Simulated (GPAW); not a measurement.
# Full monolayers on Mo(100): dipole and work function

One adsorbate to each surface atom of Mo(100). How do the overlayers move the work function, and does the slab's dipole account for it?

Set-up. GPAW 26.7.0, plane waves with PAW setups, PBE; 5 layers of Mo at the tabulated lattice constant, the lower ones held, adsorbate and upper ones relaxed in a 1×1 cell of 9.922 Å², a dipole layer in the vacuum. The dipole counts positive along the outward normal of the covered face; e/ε0 = 180.95 V Å.

Results, with one row withheld:

| adsorbate | height (Å) | dipole (e Å) | bare face (eV) | covered face (eV) |
| --- | --- | --- | --- | --- |
| H | 1.73 | −0.1397 | 4.00 | 6.54 |
| CO | 1.61 | −0.1208 | 3.99 | 6.18 |
| S | 2.14 | −0.0828 | 3.96 | 5.47 |
| Cl | 1.68 | −0.0739 | 3.98 | 5.32 |
| Si | 1.99 | −0.0582 | 3.98 | 5.05 |
| N | 0.23 | 0.0137 | 3.89 | 3.64 |
| Li | 1.82 | 0.0480 | 3.97 | 3.09 |
| Mg | 1.81 | 0.0506 | 4.00 | ? |

Q: What is the work function of the face covered with Mg?

Worked answer. A layer of dipoles p on area A makes a potential step of −e p/(ε0 A), so the covered face lies below the bare one by 180.95 × 0.0506 / 9.922 = 0.92 eV, which gives 4.00 − 0.92 = 3.08 eV; the run gives 3.07 eV. Over the whole set the covered face runs from 6.54 eV (H) to 3.07 eV (Mg), while the bare lower face stays between 3.89 and 4.00 eV. Among the 7 single atoms electronegativity alone doesn't order the step (r = 0.51); CO stands apart, since a molecule brings its own dipole. The agreement is built in: with a dipole layer the step equals the dipole term up to numerical noise, so it checks the arithmetic, not the physics. N moves the work function against the sign that electronegativity suggests: at a full monolayer the height of the layer and the charge pushed back into the metal count as much as the charge that the atom draws. N ended level with or under the top metal atoms, where a charge makes little dipole along the normal.

Caveats: One starting site was tried for each adsorbate, and a full monolayer is often more than a real surface holds. 5 layers are thin, so the bare face feels the overlayer. No run was spin-polarised, so magnetic states weren't tested.

Measured cost of this study's runs, whether or not they are used above (GPAW, PBE, k-mesh 10×10), on shared hosts:

| run | formula | atoms | cutoff | hardware | runs | wall time |
| --- | --- | --- | --- | --- | --- | --- |
| relaxation | Mo5Cl; MgMo5 | 6 | 400 eV | 1 thread of Arm Neoverse V2 | 2 | 25 to 30 min each |
| whole script | Mo5Cl; MgMo5 | 6 | 400 eV | 1 thread of Arm Neoverse V2 | 2 | 3 to 3.6 min each |
| relaxation | various | 6 to 7 | 400 eV to 500 eV | 1 thread of Arm Neoverse V1 | 5 | 45 min to 2.5 h each |
| whole script | various | 6 to 7 | 400 eV to 500 eV | 1 thread of Arm Neoverse V1 | 5 | 4.2 to 12 min each |
| relaxation | Mo5H | 6 | 500 eV | 1 thread of Intel Xeon 6975P-C (Granite Rapids) | 1 | 28 min |
| whole script | Mo5H | 6 | 500 eV | 1 thread of Intel Xeon 6975P-C (Granite Rapids) | 1 | 2.7 min |
